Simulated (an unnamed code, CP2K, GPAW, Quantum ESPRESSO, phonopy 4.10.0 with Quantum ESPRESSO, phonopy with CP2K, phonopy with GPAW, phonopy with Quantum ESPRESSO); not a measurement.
## YMo (Pm-3m): frozen phonons in the unit cell

Wanted: relaxed cell and Γ modes of YMo (Pm-3m), from more than one program.

Program: Quantum ESPRESSO 7.5. Level of theory: DFT PBEsol, scalar-relativistic, plane waves, PseudoDojo norm-conserving pseudopotentials (first level). Results are calculated unless marked as measured.

The structure was built from a prototype and need not be the compound's stable phase.

### 1. Starting point

The structure is cubic, space group Pm-3m (No. 221). The conventional cell has a = 3.587 Å, b = 3.587 Å, c = 3.587 Å, α = 90.00°, β = 90.00°, γ = 90.00°. Mo has 8 Y at 3.11 Å nearest. Y has 8 Mo at 3.11 Å nearest. Farther neighbours are not listed.

As a file:

```cif
data_structure
_symmetry_space_group_name_H-M 'Pm-3m'
_symmetry_Int_Tables_number 221
_cell_length_a 3.5875
_cell_length_b 3.5875
_cell_length_c 3.5875
_cell_angle_alpha 90.000
_cell_angle_beta 90.000
_cell_angle_gamma 90.000
_cell_volume 46.17
loop_
_atom_site_label
_atom_site_type_symbol
_atom_site_symmetry_multiplicity
_atom_site_Wyckoff_symbol
_atom_site_fract_x
_atom_site_fract_y
_atom_site_fract_z
_atom_site_occupancy
Mo1 Mo 1 a 0.00000 0.00000 0.00000 1
Y1 Y 1 b 0.50000 0.50000 0.50000 1
```

### 2. A first look

A cheap run with smearing and empty bands tells whether the crystal has a gap, which sets the smearing width and the k meshes later on.

This step: DFT PBEsol, scalar-relativistic, plane waves, PAW; PAW set soft_1 (unnamed code).

input.yaml reads:

```yaml
crystal:
  lattice:
    - [3.58745634, 0.0, 0.0]
    - [0.0, 3.58745634, 0.0]
    - [0.0, 0.0, 3.58745634]
  atoms:
    - { symbol: Mo, position: [0.0, 0.0, 0.0] }
    - { symbol: "Y", position: [0.5, 0.5, 0.5] }
kpoints:
  mp_grid: { grid: [6, 6, 6] }
hamiltonian:
  xc: pbesol
  pseudopotentials: { kind: paw, paw: { folder: soft_1 }, xc_functional: pbe }
scf:
  occupations: { method: gaussian, width: 0.1 }
output:
  forces: true
  stress: true
  eigenvalues: true
```

Launch:

```
$ dft run input.yaml --threads 4 --pin off --max-ram 9216MiB --backend cpu --events-out ev --progress --plain --runs-dir out
```

Numbers of over 12 decimals in the logs are rounded to 6 here.

Log:

```text
Engine: dft, aarch64-unknown-linux-gnu
Pseudopotentials: kind: paw
Pseudopotential: Mo, paw, valence charge 14, recommended cutoff 420 eV (normal), soft_1/Mo.paw
Pseudopotential: Y, paw, valence charge 11, recommended cutoff 420 eV (normal), soft_1/Y.paw
Functional definition: PBEsol
  exchange = pbesol_x
  correlation = pbesol_c
Crystal: 2 atoms, lattice volume = 46.170 Å³
Basis set: ecut = 420 eV, 895 PW (Γ), exchange–correlation on 48×48×48 points (8 copies of the dense FFT grid, shifted against one another)
Bands: 17, of which v1, the nominal top of the filled ones, is band 13 counted from 1 (12 counted from 0)
Symmetry: 48 space group operations
Space group: Pm-3m (ITA 221), of the structure as read, at distance tolerance 3.6e-5 Å
k-points: 20 of 216
Non-local potential: Mo, projectors of the file, l = 0: 3, l = 1: 2, l = 2: 2, l = 3: 1
Non-local potential: Y, projectors of the file, l = 0: 3, l = 1: 2, l = 2: 2, l = 3: 1
[...]
E_ewald      = -2300.799502
  E_core_change = 0.358073  (= ΣΔE_core)
  E_smearing   = -0.028644  (= −TS)
  E_closure    = -0.000000  (closes the sum)
  Σ components = -8691.052035   (vs F -8691.052035, Δ=0.00e0)
--- Forces (eV/Å), atoms counted from 1 ---
  atom   1  Mo    -0.00000000     0.00000000     0.00000000
  atom   2  Y      0.00000000    -0.00000000    -0.00000000
  max |Σ_I F_I| component: 5.15e-29 eV/Å
--- Stress (GPa, compression-positive) ---
       -9.370459      -0.000000       0.000000
        0.000000      -9.370459       0.000000
        0.000000       0.000000      -9.370459
  P = ⅓ Tr σ = -9.3705 GPa (-93.705 kbar)
--- Band table (eV; the first three rows and the last of 20) ---
  k-point 0: bands = [... 9 lower, 10.6317, 10.6317, 13.5018, 13.5018, 13.5018, 16.6503, 16.6503, 19.4078]
  k-point 1: bands = [... 9 lower, 10.8560, 10.9498, 13.4281, 13.4281, 13.6255, 16.0717, 16.7623, 17.8164]
  k-point 2: bands = [... 9 lower, 11.4576, 11.4858, 13.3206, 13.3206, 13.9091, 14.8560, 16.2091, 16.3905]
  k-point 19: bands = [... 9 lower, 12.2308, 12.2308, 12.9653, 12.9653, 12.9653, 15.0230, 15.0230, 18.8526]
[key lines of the parts left out:]
SCF converged after 7 iterations
Free energy (F): -8691.052035 eV
Fermi energy:    13.033877 eV
```

Wall time 1.5 s (4 threads of Arm Neoverse N1, shared host); peak memory 0.29 GiB; 2.1 s of CPU time.

Numbers from this step:

```
pressure          : -9.370 GPa
volume per atom   : 23.08 Å³
gap on the k-mesh : 0 eV
```

No gap opens on this mesh, so smearing is kept; the start stands at -9.4 GPa.

### 3. The level's own cell, Quantum ESPRESSO PBEsol

A level has its own equilibrium cell, which is sought here; levels that aren't relaxed below take the first one's cell. Plane waves with PseudoDojo NC potentials: the basis doesn't move with the atoms and converges with the cutoff.

This step: DFT PBEsol, scalar-relativistic, plane waves, PseudoDojo norm-conserving pseudopotentials (Quantum ESPRESSO 7.5).

relax.py reads:

```python
import os
import numpy as np
from ase.io import read, write
from ase.calculators.espresso import Espresso, EspressoProfile
from ase.constraints import FixSymmetry
from ase.optimize import BFGS
from ase.filters import FrechetCellFilter

def calculator(label):
    return Espresso(profile=EspressoProfile(command='mpirun -n 4 pw.x -nk 4', pseudo_dir=os.path.abspath('pseudo')), directory=label,
                    pseudopotentials={'Mo': 'Mo.upf', 'Y': 'Y.upf'}, kpts=(12, 12, 12),
                    input_data=dict(ecutwfc=84.0, ecutrho=336.0, occupations='smearing', smearing='fd', degauss=0.00735, conv_thr=1e-10,
                                    mixing_beta=0.7, electron_maxstep=200, tprnfor=True, tstress=True, disk_io='none'))

atoms = read('POSCAR')
atoms.set_constraint(FixSymmetry(atoms, symprec=1e-3))
atoms.calc = calculator('relax')
opt = BFGS(FrechetCellFilter(atoms), trajectory='relax.traj')
if not opt.run(fmax=0.002, steps=80):
    raise RuntimeError('relaxation not converged')
print('cell', atoms.cell.cellpar().round(4), 'volume per atom', round(atoms.get_volume() / len(atoms), 4))
```

POSCAR reads:

```
Mo Y 
 1.0000000000000000
     3.5874563400000001    0.0000000000000000    0.0000000000000000
     0.0000000000000000    3.5874563400000001    0.0000000000000000
     0.0000000000000000    0.0000000000000000    3.5874563400000001
 Mo  Y  
   1   1
Direct
  0.0000000000000000  0.0000000000000000  0.0000000000000000
  0.5000000000000000  0.5000000000000000  0.5000000000000000
```

Launch:

```
$ python relax.py
```

Log:

```text
[clock times left out]
Step          Energy          fmax
BFGS:    0    -3020.580534        1.304466
BFGS:    1    -3020.645136        1.005877
BFGS:    2    -3020.731625        0.114956
BFGS:    3    -3020.732670        0.007861
BFGS:    4    -3020.732674        0.000341
cell [ 3.4548  3.4548  3.4548 90.     90.     90.    ] volume per atom 20.6167
```

Step by step:

| step | energy less that of the first step (eV) | volume (Å³) |
| --- | --- | --- |
| 1 | 0.0000 | 46.17 |
| 2 | -0.0646 | 44.90 |
| 3 | -0.1511 | 40.86 |
| 4 | -0.1521 | 41.26 |
| 5 | -0.1521 | 41.23 |

| conventional cell, symmetrised | before | after | change |
| --- | --- | --- | --- |
| a (Å) | 3.587 | 3.455 | -3.7 % |
| b (Å) | 3.587 | 3.455 | -3.7 % |
| c (Å) | 3.587 | 3.455 | -3.7 % |
| volume (Å³/atom) | 23.08 | 20.62 | -10.7 % |

Final coordinates:

```
Mo Y
1.0
     3.45475    0.00000    0.00000
     0.00000    3.45475    0.00000
     0.00000    0.00000    3.45475
Mo Y
1 1
Direct
  0.00000 0.00000 0.00000
  0.50000 0.50000 0.50000
```

Numbers from this step:

* volume per atom: 20.62 Å³

The cutoff is raised for this step, since the stress converges more slowly than the forces and a low one would shrink the cell.

### 4. Forces on displaced atoms, Quantum ESPRESSO PBEsol (own cell)

At the zone centre all cells move alike, so single atoms of the unit cell are moved, by 0.02 Å along the few directions that symmetry leaves unlike.

forces.py reads:

```python
import os
import numpy as np
from ase.io import read, write
from ase.calculators.espresso import Espresso, EspressoProfile
from glob import glob

def calculator(label):
    return Espresso(profile=EspressoProfile(command='mpirun -n 4 pw.x -nk 4', pseudo_dir=os.path.abspath('pseudo')), directory=label,
                    pseudopotentials={'Mo': 'Mo.upf', 'Y': 'Y.upf'}, kpts=(12, 12, 12),
                    input_data=dict(ecutwfc=72.0, ecutrho=288.0, occupations='smearing', smearing='fd', degauss=0.00735, conv_thr=1e-10,
                                    mixing_beta=0.7, electron_maxstep=200, tprnfor=True, tstress=False, disk_io='none'))

forces = []
for name in sorted(glob('POSCAR-*')):
    atoms = read(name, format='vasp')
    atoms.calc = calculator(name.replace('POSCAR', 'disp'))
    forces.append(atoms.get_forces())
    print(name, 'energy', round(atoms.get_potential_energy(), 6), 'eV  largest force', round(float(abs(forces[-1]).max()), 5), 'eV/A', flush=True)
np.save('forces.npy', np.array(forces))
```

POSCAR reads:

```
Mo Y 
 1.0000000000000000
     3.4547502999999988    0.0000000000000000    0.0000000000000000
     0.0000000000000000    3.4547502999999988    0.0000000000000000
     0.0000000000000000    0.0000000000000000    3.4547502999999988
 Mo  Y  
   1   1
Direct
  0.0000000000000000  0.0000000000000000  0.0000000000000000
  0.5000000000000000  0.5000000000000000  0.5000000000000000
```

displace.py reads:

```python
import phonopy
from phonopy.interface.calculator import read_crystal_structure, write_supercells_with_displacements

cell, info = read_crystal_structure('POSCAR', interface_mode='vasp')
ph = phonopy.Phonopy(cell, supercell_matrix=[1, 1, 1], primitive_matrix='P')
ph.generate_displacements(distance=0.02)
write_supercells_with_displacements('vasp', ph.supercell, ph.supercells_with_displacements)
ph.save('phonopy_disp.yaml')
print(len(ph.supercells_with_displacements), 'displaced supercells of', len(ph.supercell), 'atoms')
```

Launch:

```
$ python displace.py
$ python forces.py
```

Log:

```text
POSCAR-001 energy -3020.727707 eV  largest force 0.11575 eV/A
POSCAR-002 energy -3020.727707 eV  largest force 0.11575 eV/A
```

The largest force component is 0.12 eV/Å.

### 5. From forces to phonons, Quantum ESPRESSO PBEsol (own cell)

Forces over shifts give the constants, symmetry fills in the rest, and the drift of the forces is removed so that the acoustic modes vanish at Γ.

phonons.py reads:

```python
import numpy as np
import phonopy

ph = phonopy.load('phonopy_disp.yaml', produce_fc=False, is_nac=False)
f = np.load('forces.npy')
ph.forces = f - f.mean(axis=1, keepdims=True)
ph.produce_force_constants()
ph.symmetrize_force_constants()
ph.run_qpoints([[0, 0, 0]])
print('THz', np.round(ph.qpoints.frequencies[0], 3))
ph.set_irreps([0, 0, 0], degeneracy_tolerance=0.05)
ph.show_irreps()
```

Launch:

```
$ python phonons.py
```

Log:

```text
THz [0.    0.    0.    5.536 5.536 5.536]

-------------------------------
  Irreducible representations
-------------------------------
q-point: [0. 0. 0.]
Point group: m-3m
Point group at q-point: m-3m

Original rotation matrices:

     1         2         3         4         5         6
 --------  --------  --------  --------  --------  --------
  1  0  0  -1  0  0   0 -1  0   0  1  0  -1  0  0   1  0  0
  0  1  0   0 -1  0   1  0  0  -1  0  0   0 -1  0   0  1  0
  0  0  1   0  0 -1   0  0  1   0  0 -1   0  0  1   0  0 -1

     7         8         9        10        11        12
 --------  --------  --------  --------  --------  --------
  0  1  0   0 -1  0   1  0  0  -1  0  0   0 -1  0   0  1  0
 -1  0  0   1  0  0   0 -1  0   0  1  0  -1  0  0   1  0  0
  0  0  1   0  0 -1   0  0 -1   0  0  1   0  0 -1   0  0  1

    13        14        15        16        17        18
 --------  --------  --------  --------  --------  --------
 -1  0  0   1  0  0   0  1  0   0 -1  0   0  0  1   0  0 -1
  0  1  0   0 -1  0   1  0  0  -1  0  0   1  0  0  -1  0  0
  0  0 -1   0  0  1   0  0 -1   0  0  1   0  1  0   0 -1  0

    19        20        21        22        23        24
 --------  --------  --------  --------  --------  --------
  0  0  1   0  0 -1   0  0  1   0  0 -1   0  0  1   0  0 -1
  0 -1  0   0  1  0  -1  0  0   1  0  0   0  1  0   0 -1  0
  1  0  0  -1  0  0   0 -1  0   0  1  0  -1  0  0   1  0  0

    25        26        27        28        29        30
 --------  --------  --------  --------  --------  --------
  0  0 -1   0  0  1   0  0 -1   0  0  1   0  0 -1   0  0  1
  1  0  0  -1  0  0   0 -1  0   0  1  0  -1  0  0   1  0  0
  0 -1  0   0  1  0  -1  0  0   1  0  0   0  1  0   0 -1  0

    31        32        33        34        35        36
 --------  --------  --------  --------  --------  --------
  0  0 -1   0  0  1   0  1  0   0 -1  0   1  0  0  -1  0  0
[...]
37        38        39        40        41        42
 --------  --------  --------  --------  --------  --------
[...]
43        44        45        46        47        48
 --------  --------  --------  --------  --------  --------
[...]
Transformation matrix:

 1.000  0.000  0.000
 0.000  1.000  0.000
 0.000  0.000  1.000

Rotation matrices after transformation matrix:

     E         i        C4        S4       C4^2       sgh
 --------  --------  --------  --------  --------  --------
[...]
C4        S4       C4^2       sgh       C2        sgd
 --------  --------  --------  --------  --------  --------
[...]
C4^2       sgh       C2        sgd       C3        S6
 --------  --------  --------  --------  --------  --------
[...]
C2        sgd       C3        S6        C4        S4
 --------  --------  --------  --------  --------  --------
[...]
C3        S6        C2        sgd       C3        S6
 --------  --------  --------  --------  --------  --------
[...]
C4        S4        C3        S6        C4        S4
 --------  --------  --------  --------  --------  --------
[...]
0  1  0   0 -1  0   0  0  1   0  0 -1   0  0  1   0  0 -1
  1  0  0  -1  0  0   1  0  0  -1  0  0   0 -1  0   0  1  0

    C3        S6        C2        sgd       C3        S6
 --------  --------  --------  --------  --------  --------
  0 -1  0   0  1  0  -1  0  0   1  0  0   0 -1  0   0  1  0
  0  0  1   0  0 -1   0  0  1   0  0 -1   0  0 -1   0  0  1
 -1  0  0   1  0  0   0  1  0   0 -1  0   1  0  0  -1  0  0

    C2        sgd       C3        S6        C4        S4
 --------  --------  --------  --------  --------  --------
 -1  0  0   1  0  0   0  1  0   0 -1  0   1  0  0  -1  0  0
  0  0 -1   0  0  1   0  0 -1   0  0  1   0  0 -1   0  0  1
  0 -1  0   0  1  0  -1  0  0   1  0  0   0  1  0   0 -1  0

Character table:

  1 (   0.000): T1u
    ( 3,   0.0) ( 3, 180.0) ( 1,   0.0) ( 1, 180.0) ( 1, 180.0) ( 1,   0.0)
    ( 1,   0.0) ( 1, 180.0) ( 1, 180.0) ( 1,   0.0) ( 1, 180.0) ( 1,   0.0)
    ( 1, 180.0) ( 1,   0.0) ( 1, 180.0) ( 1,   0.0) ( 0,   0.0) ( 0,   0.0)
    ( 1, 180.0) ( 1,   0.0) ( 0,   0.0) ( 0,   0.0) ( 1,   0.0) ( 1, 180.0)
    ( 0,   0.0) ( 0,   0.0) ( 1, 180.0) ( 1,   0.0) ( 0,   0.0) ( 0,   0.0)
    ( 1,   0.0) ( 1, 180.0) ( 0,   0.0) ( 0,   0.0) ( 1,   0.0) ( 1, 180.0)
    ( 0,   0.0) ( 0,   0.0) ( 1, 180.0) ( 1,   0.0) ( 0,   0.0) ( 0,   0.0)
    ( 1, 180.0) ( 1,   0.0) ( 0,   0.0) ( 0,   0.0) ( 1,   0.0) ( 1, 180.0)

  4 (   5.536): T1u
    ( 3,   0.0) ( 3, 180.0) ( 1,   0.0) ( 1, 180.0) ( 1, 180.0) ( 1,   0.0)
    ( 1,   0.0) ( 1, 180.0) ( 1, 180.0) ( 1,   0.0) ( 1, 180.0) ( 1,   0.0)
    ( 1, 180.0) ( 1,   0.0) ( 1, 180.0) ( 1,   0.0) ( 0,   0.0) ( 0,   0.0)
    ( 1, 180.0) ( 1,   0.0) ( 0,   0.0) ( 0,   0.0) ( 1,   0.0) ( 1, 180.0)
    ( 0,   0.0) ( 0,   0.0) ( 1, 180.0) ( 1,   0.0) ( 0,   0.0) ( 0,   0.0)
    ( 1,   0.0) ( 1, 180.0) ( 0,   0.0) ( 0,   0.0) ( 1,   0.0) ( 1, 180.0)
    ( 0,   0.0) ( 0,   0.0) ( 1, 180.0) ( 1,   0.0) ( 0,   0.0) ( 0,   0.0)
    ( 1, 180.0) ( 1,   0.0) ( 0,   0.0) ( 0,   0.0) ( 1,   0.0) ( 1, 180.0)
```

Worked out from the results:

```yaml
highest_optical_zone_centre_mode_no_lo_to_term: 184.7 cm⁻¹
lowest_optical_zone_centre_mode: 184.7 cm⁻¹
```

No LO-TO term; unit eigenvectors of the mass-weighted matrix. The modes at Γ (shares of kinetic energy by element, %):

```
mode  frequency (cm⁻¹)  symmetry  Mo %  Y %
   1               0.0       T1u    52   48
   2               0.0       T1u    52   48
   3               0.0       T1u    52   48
   4             184.7       T1u    48   52
   5             184.7       T1u    48   52
   6             184.7       T1u    48   52
```

Displacements in mode 4 (184.7 cm⁻¹), the largest set to 1:
```
Mo1  0.00  0.00 -0.93
Y2   0.00  0.00  1.00
```

The lowest optical mode at Γ lies at 185 cm⁻¹.

### 6. The level's own cell, GPAW LDA

A level has its own equilibrium cell, which is sought here; levels that aren't relaxed below take the first one's cell. Plane waves don't move with the atoms and converge with the cutoff; the PAW setups add fixed atomic parts.

This step: DFT LDA, scalar-relativistic, plane waves, GPAW PAW setups (GPAW 26.7.0).

relax.py reads:

```python
import os
import numpy as np
from ase.io import read, write
from gpaw import GPAW, PW, FermiDirac
from ase.constraints import FixSymmetry
from ase.optimize import BFGS
from ase.filters import FrechetCellFilter

def calculator(label):
    return GPAW(mode=PW(650), xc='LDA', kpts={'size': (12, 12, 12), 'gamma': True}, occupations=FermiDirac(0.1),
                convergence={'forces': 1e-4, 'density': 1e-7}, maxiter=200, txt=label + '.txt')

atoms = read('POSCAR')
atoms.set_constraint(FixSymmetry(atoms, symprec=1e-3))
atoms.calc = calculator('relax')
opt = BFGS(FrechetCellFilter(atoms), trajectory='relax.traj')
if not opt.run(fmax=0.002, steps=80):
    raise RuntimeError('relaxation not converged')
print('cell', atoms.cell.cellpar().round(4), 'volume per atom', round(atoms.get_volume() / len(atoms), 4))
```

POSCAR is that of step 4.

Launch:

```
$ mpirun -n 4 gpaw python relax.py
```

Log:

```text
[clock times left out]
Step          Energy          fmax
BFGS:    0      -16.533532        0.452082
BFGS:    1      -16.541014        0.332388
BFGS:    2      -16.549430        0.009707
BFGS:    3      -16.549451        0.000193
cell [ 3.4137  3.4137  3.4137 90.     90.     90.    ] volume per atom 19.8912
cell [ 3.4137  3.4137  3.4137 90.     90.     90.    ] volume per atom 19.8912
cell [ 3.4137  3.4137  3.4137 90.     90.     90.    ] volume per atom 19.8912
cell [ 3.4137  3.4137  3.4137 90.     90.     90.    ] volume per atom 19.8912
```

Step by step:

```
step  energy less that of the first step (eV)  volume (Å³)
   1                                   0.0000        41.23
   2                                  -0.0075        40.84
   3                                  -0.0159        39.75
   4                                  -0.0159        39.78
```

```csv
"conventional cell, symmetrised",before,after,change
a (Å),3.455,3.414,-1.2 %
b (Å),3.455,3.414,-1.2 %
c (Å),3.455,3.414,-1.2 %
volume (Å³/atom),20.62,19.89,-3.5 %
```

Final coordinates:

```
Mo Y
1.0
     3.41374    0.00000    0.00000
     0.00000    3.41374    0.00000
     0.00000    0.00000    3.41374
Mo Y
1 1
Cartesian
  0.0000 0.0000 0.0000
  1.7069 1.7069 1.7069
```

Worked out from the results:

- volume per atom: 19.89 Å³

Its volume is 3.5 % below that of the first level. The cutoff is raised for this step, since the stress converges more slowly than the forces and a low one would shrink the cell.

### 7. Displaced cells, GPAW LDA (own cell)

forces.py reads:

```python
import os
import numpy as np
from ase.io import read, write
from gpaw import GPAW, PW, FermiDirac
from glob import glob
from ase.parallel import parprint, world

def calculator(label):
    return GPAW(mode=PW(500), xc='LDA', kpts={'size': (12, 12, 12), 'gamma': True}, occupations=FermiDirac(0.1),
                convergence={'forces': 1e-4, 'density': 1e-7}, maxiter=200, txt=label + '.txt')

forces = []
for name in sorted(glob('POSCAR-*')):
    atoms = read(name, format='vasp')
    atoms.calc = calculator(name.replace('POSCAR', 'disp'))
    forces.append(atoms.get_forces())
    parprint(name, 'energy', round(atoms.get_potential_energy(), 6), 'eV  largest force', round(float(abs(forces[-1]).max()), 5), 'eV/A', flush=True)
if world.rank == 0:
    np.save('forces.npy', np.array(forces))
```

POSCAR reads:

```
Mo Y 
 1.0000000000000000
     3.4137390999999999    0.0000000000000000    0.0000000000000000
     0.0000000000000000    3.4137390999999999    0.0000000000000000
     0.0000000000000000    0.0000000000000000    3.4137390999999999
 Mo  Y  
   1   1
Direct
  0.0000000000000000  0.0000000000000000  0.0000000000000000
  0.4999999999999999  0.4999999999999999  0.4999999999999999
```

displace.py is that of step 4.

Launch:

```
$ python displace.py
$ mpirun -n 4 gpaw python forces.py
```

Log:

```text
POSCAR-001 energy -16.474051 eV  largest force 0.11723 eV/A
POSCAR-002 energy -16.474052 eV  largest force 0.11723 eV/A
```

Worked out from the results:

* net force left over, by displaced cell: 0, 0 eV/Å

The largest force component is 0.12 eV/Å.

[end of part 1 of 2]

[Host names and launcher messages were left out of these logs when they were recorded.]

[Logs are printed without paths, hosts, clocks, repeated set-up lines and the standing remarks that a program may print on its own settings, such as how far it seeks lower states.]

[Hosts, paths, dates, database ids (printed as entryN), source tags and the programs' standing remarks are cut or masked in the printed files.]
